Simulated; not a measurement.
# From PBE to G0W0: GaN (honeycomb multilayer), part 2 of 2

How far does one-shot GW move the PBE gap of GaN (honeycomb multilayer)?

PBE, then G0W0 on it, plane waves, PAW. Known limits of the many-body steps: finite bands, screening cutoff and k mesh; no spin-orbit coupling in G0W0; d shells not analysed; screening cutoff under 40 eV in some runs.

So far. Step 2 (The PBE band structure): Over mesh and path the gap is 1.898 eV, from k = (0.133, 0.133, 0.000) to k = Γ. The least direct gap found is 2.333 eV, at k = Γ. On the 6×6×1 mesh alone the same run gives 1.913 eV, so that mesh misses an edge of PBE: 1.913 − 1.898 = +0.015 eV. The program's warnings for this run: xc potential rough in thin density. Step 3 (The quasiparticle correction): Over all 7 irreducible mesh points the G0W0 gap is 3.265 eV, from k = (0.167, 0.167, 0.000) to k = Γ.

### Step 4. Spin-orbit coupling in PBE

This run has two-component orbitals with spin-orbit coupling.

This step: DFT, PBE with spin-orbit coupling, plane waves, PAW; PAW set soft_1.

The input, input.yaml:

```yaml
crystal:
  lattice:
    - [3.2778388003, 0.0, 0.0]
    - [-1.6389194002, 2.8386916706, 0.0]
    - [0.0, 0.0, 32.9]
  atoms:
    - { symbol: Ga, position: [0.3333333333, 0.6666666667, 0.4276358944] }
    - { symbol: "N", position: [0.6666666667, 0.3333333333, 0.4261069584] }
    - { symbol: Ga, position: [0.6666666667, 0.3333333333, 0.5] }
    - { symbol: "N", position: [0.3333333333, 0.6666666667, 0.5] }
    - { symbol: Ga, position: [0.3333333333, 0.6666666667, 0.5723641056] }
    - { symbol: "N", position: [0.6666666667, 0.3333333333, 0.5738930416] }
  periodic: [true, true, false]
kpoints:
  mp_grid: { grid: [6, 6, 1] }
  band_path:
    path:
      - [0.0, 0.0, 0.0]
      - [0.5, 0.0, 0.0]
      - [0.3333333333, 0.3333333333, 0.0]
      - [0.1333333333, 0.1333333333, 0.0]
    npoints: 1
hamiltonian:
  xc: pbe
  pseudopotentials: { kind: paw_fr, paw: { folder: soft_1 } }
scf:
  occupations: { method: fixed }
  n_extra_bands: 12
magnetization:
  noncollinear: true
  spin_orbit: true
output:
  eigenvalues: true
  write_density: true
  write_potential: true
  elf: true
  volumetric_format: npy
```

Started as:

```
$ dft run input.yaml --threads 4 --pin off --max-ram 17510MiB --backend cpu --events-out ev --progress --plain --runs-dir out
```

Numbers of over 12 decimals in the logs are rounded to 6 here.

Output:

```text
[...]
non-collinear run that drives no moment, with spin-orbit: no starting moment large enough to seed its density (crystal.atoms[].spin), no starting occupations that ask for one, no magnetisation constraint and no magnetic field, so the semilocal B_xc is pinned to zero
Crystal: 6 atoms, lattice volume = 306.127 Å³
Basis set: ecut = 420 eV, 6085 PW (Γ)
Bands: 66, of which v1, the nominal top of the filled ones, is band 54 counted from 1 (53 counted from 0)
Symmetry: 12 space group operations + 12 with time reversal
[...]
k-points: 7 of 36 (time reversal used)
Projection manifold: j_resolved (fully-relativistic pseudo-atomic orbitals)
[...]
SCF iter   1: F=—  HF=-12509.059239 eV  |F-HF|=—  |Δ(HF+E_count)|=         —  Δρ=8.08e-2  dr2=2.40e1  dr2_m=0.00e0 (ungated)  ethr=3.10e-3  |M|=0.00e0 ∫|m|=0.00e0 μB  |m|>n=0.0e0 m-floor=0.0e0 τ_xc=0.0e0  β_m=0.30  ⟨swp⟩=6.3  Hψ=2554  notcnv=0  defer=48
[...]
spin=Noncollinear: Resta preconditioning applied to the charge; magnetization (m_x, m_y, m_z) channels mix plain (no charge-response kernel on spin).
SCF iter   2: F=—  HF=-12502.857956 eV  |F-HF|=—  |Δ(HF+E_count)|=    6.20e0  Δρ=2.99e-2  dr2=2.68e0  dr2_m=0.00e0 (ungated)  ethr=3.10e-3  |M|=0.00e0 ∫|m|=0.00e0 μB  |m|>n=0.0e0 m-floor=0.0e0 τ_xc=0.0e0  β_m=0.36  ⟨swp⟩=3.7  Hψ=1096  notcnv=0  defer=56
[...]
SCF iter  11: F=-12502.326870 eV  HF=-12502.326870 eV  |F-HF|=1.15e-8  |Δ(HF+E_count)|=   2.87e-8  Δρ=3.66e-6  dr2=2.65e-8  dr2_m=0.00e0 (ungated)  ethr=1.85e-10  |M|=0.00e0 ∫|m|=0.00e0 μB  |m|>n=0.0e0 m-floor=0.0e0 τ_xc=0.0e0  ⟨swp⟩=62.4  Hψ=3981  notcnv=0
SCF 1 converged in 11 iterations: F = -12502.326870 eV  dr2 = 2.65e-8
[...]
SCF converged after 11 iterations
Magnetization: |M| = 0.0000 μB,  M = (+0.0000, +0.0000, +0.0000) μB
Absolute magnetization: 0.0000 μB (∫|m|)
  site 0: m = (+0.0000, +0.0000, +0.0000) μB, |m| = 0.0000 μB  (R = 0.78 Å)
  site 1: m = (+0.0000, +0.0000, +0.0000) μB, |m| = 0.0000 μB  (R = 0.78 Å)
  site 2: m = (+0.0000, +0.0000, +0.0000) μB, |m| = 0.0000 μB  (R = 0.78 Å)
  site 3: m = (+0.0000, +0.0000, +0.0000) μB, |m| = 0.0000 μB  (R = 0.78 Å)
  site 4: m = (+0.0000, +0.0000, +0.0000) μB, |m| = 0.0000 μB  (R = 0.78 Å)
  site 5: m = (+0.0000, +0.0000, +0.0000) μB, |m| = 0.0000 μB  (R = 0.78 Å)
Free energy (F): -12502.326870 eV
[...]
Internal energy: -12502.326870 eV  (E = F + TS)
E sigma→0 (E₀):  -12502.326870 eV
Fermi energy:    -5.262272 eV
[...]
--- Band table (eV; the first three rows and the last of 7) ---
  k-point 0: bands = [... 50 lower, -5.6869, -5.6869, -5.6801, -5.6801, -3.3497, -3.3497, -2.0818, -2.0818, ... 8 higher]
  k-point 1: bands = [... 50 lower, -6.0651, -6.0651, -5.3363, -5.3363, -1.9419, -1.9419, -1.4194 (-1.4194°), -1.4194 (-1.4194°), ... 8 higher]
  k-point 2: bands = [... 50 lower, -6.2456, -6.2456, -5.4159, -5.4159, -0.9365, -0.9365, -0.7085, -0.7085, ... 8 higher]
  k-point 6: bands = [... 50 lower, -6.4676, -6.4605, -5.3279, -5.3220, 0.1117, 0.1134, 0.8694, 0.8739, ... 8 higher]
  ° read free of the cell's end (the report's vacuum.weakly_bound_levels)
```

The job ended after 25 s (4 threads of Arm Neoverse V2, shared host; peak memory 1.8 GiB; 88 s of CPU time).

Numbers from this step:

```yaml
gap: 1.897 eV
valence_top_at: k = (0.133, 0.133, 0.000)
conduction_bottom_at: Γ
least_direct_gap: 2.330 eV
cell_height: 32.9 Å
thickness_between_outer_atoms: 4.862 Å
ionisation_potential_top_face: 5.246 eV
electron_affinity_top_face: 3.350 eV
```

Over mesh and listed points the gap is 1.897 eV, from k = (0.133, 0.133, 0.000) to k = Γ. The least direct gap found is 2.330 eV, at k = Γ. On the 6×6×1 mesh alone the same run gives 1.913 eV, so that mesh misses an edge of PBE+SOC: 1.913 − 1.897 = +0.016 eV. PBE+SOC against PBE: 1.897 − 1.898 = −0.001 eV, with the same mesh, set of files (read in its fully relativistic form for the spin-orbit run) and cutoff, and both edges at the same k points. The spin-orbit run sees mesh and listed points alone, so its gap is an upper bound: the coupling can move an edge off these points, the more so as this crystal has no centre of inversion, and the change over the zone, its sign included where it is small, is not known. The program's warnings for this run: xc potential rough in thin density.

### Step 5. Side by side

Each gap is the least one over the points named; times are wall times on shared hosts, not benchmarks. A G0W0 time includes the run's own self-consistent start. Runs with listed points see these and the mesh alone, so an edge that moves elsewhere is missed. Rows marked * are further runs, not shown as steps, whose inputs differ from the G0W0 step on the same start in the columns given; solver thresholds can differ too.

```tsv
level	mesh	files, cutoff	bands summed, screening	points	gap (eV)	valence top	conduction bottom	least direct gap (eV)	time
PBE	6×6×1	soft_1 PAW, 420 eV	-	mesh and path	1.898	(0.133, 0.133, 0.000)	Γ	2.333	5.2 s
PBE+SOC	6×6×1	soft_1 PAW, 420 eV	-	mesh and listed points	1.897	(0.133, 0.133, 0.000)	Γ	2.330	25 s
G0W0@PBE*	6×6×1	soft_1 PAW, 420 eV	177, 36 eV	all 7 irreducible mesh points	3.139	(0.167, 0.167, 0.000)	Γ	3.664	33 s
G0W0@PBE	6×6×1	soft_1 PAW, 420 eV	391, 65 eV	all 7 irreducible mesh points	3.265	(0.167, 0.167, 0.000)	Γ	3.781	2.4 min
```

### Step 6. Summary of results

| Quantity | Value |
| --- | --- |
| PBE gap over mesh and path | 1.898 eV, from k = (0.133, 0.133, 0.000) to k = Γ |
| G0W0@PBE gap over all 7 irreducible mesh points | 3.265 eV, from k = (0.167, 0.167, 0.000) to k = Γ |
| PBE+SOC gap over mesh and listed points | 1.897 eV |
| GW settings | 6×6×1 mesh, 364 empty bands, screening to 65 eV, PAW set soft_1 files |
| known limits | finite bands, screening cutoff and k mesh; no spin-orbit coupling in G0W0; d shells not analysed; screening cutoff under 40 eV in some runs |

Over all 7 irreducible mesh points the G0W0 gap is 3.265 eV, from k = (0.167, 0.167, 0.000) to k = Γ. The PBE gap of this run on the mesh is 1.913 eV. The two states that bound the G0W0 gap lie that far apart at the start, so the correction of the gap is 3.265 − 1.913 = +1.352 eV. The valence state moves by −5.717 − (−5.263) = −0.454 eV and the conduction state by −2.452 − (−3.350) = +0.898 eV, on the run's own scale; with 177 bands the edge states move by −0.248 and +0.977 eV, so the split between the edges depends on the bands and cutoff. Over mesh and path, PBE puts the valence top at k = (0.133, 0.133, 0.000), where no G0W0 correction was computed. The G0W0 gap over the whole zone is therefore not known from this run; at its settings it can only be equal to or under the 3.265 eV found, and no correction is carried over from another point. For the start itself the gap is 1.898 eV over mesh and path and 1.913 eV on the mesh of the G0W0 run. From 177 bands and 36 eV to 391 bands and 65 eV the gap moves by 3.265 − 3.139 = +0.126 eV; bands and screening cutoff rise together, so their parts are not told apart. Two runs can't test a law of convergence, so the limit is not known. PBE+SOC against PBE: 1.897 − 1.898 = −0.001 eV, with the same mesh, set of files (read in its fully relativistic form for the spin-orbit run) and cutoff, and both edges at the same k points. The spin-orbit run sees mesh and listed points alone, so its gap is an upper bound: the coupling can move an edge off these points, the more so as this crystal has no centre of inversion, and the change over the zone, its sign included where it is small, is not known. What spin-orbit coupling does to the G0W0 levels was not computed, so no sum with the G0W0 gap is formed. The G0W0 runs are scalar-relativistic. One-shot GW is known to converge slowly in bands for compounds with shallow d shells. The cell holds Ga; the filling of the d shell and its place against the gap were not analysed here. No pair of G0W0 runs that differ in the mesh alone is shown (6×6×1 is a supercell whose nearest images lie 20 Å apart), so the error from the mesh is not known here. G0W0 is shown with one set of atomic data (soft_1 PAW), so the error from the files is not known here. A screening cutoff under 40 eV is crude: G0W0@PBE with 177 bands at 36 eV.

[Paths, hosts, dates, memory and timing lines, banners, echoed tables and standing remarks are left out of the program output.]

[Logs are printed without paths, hosts, clocks, repeated set-up lines and the standing remarks that a program may print on its own settings, such as how far it seeks lower states.]

[Runs of the session that timed out or met a known fault of the program may be left out.]

[Cells called generated may have been cut or substituted from an entry of the Crystallography Open Database or the Materials Project.]

[Hosts, paths, dates, database ids (printed as entryN), source tags and the programs' standing remarks are cut or masked in the printed files.]
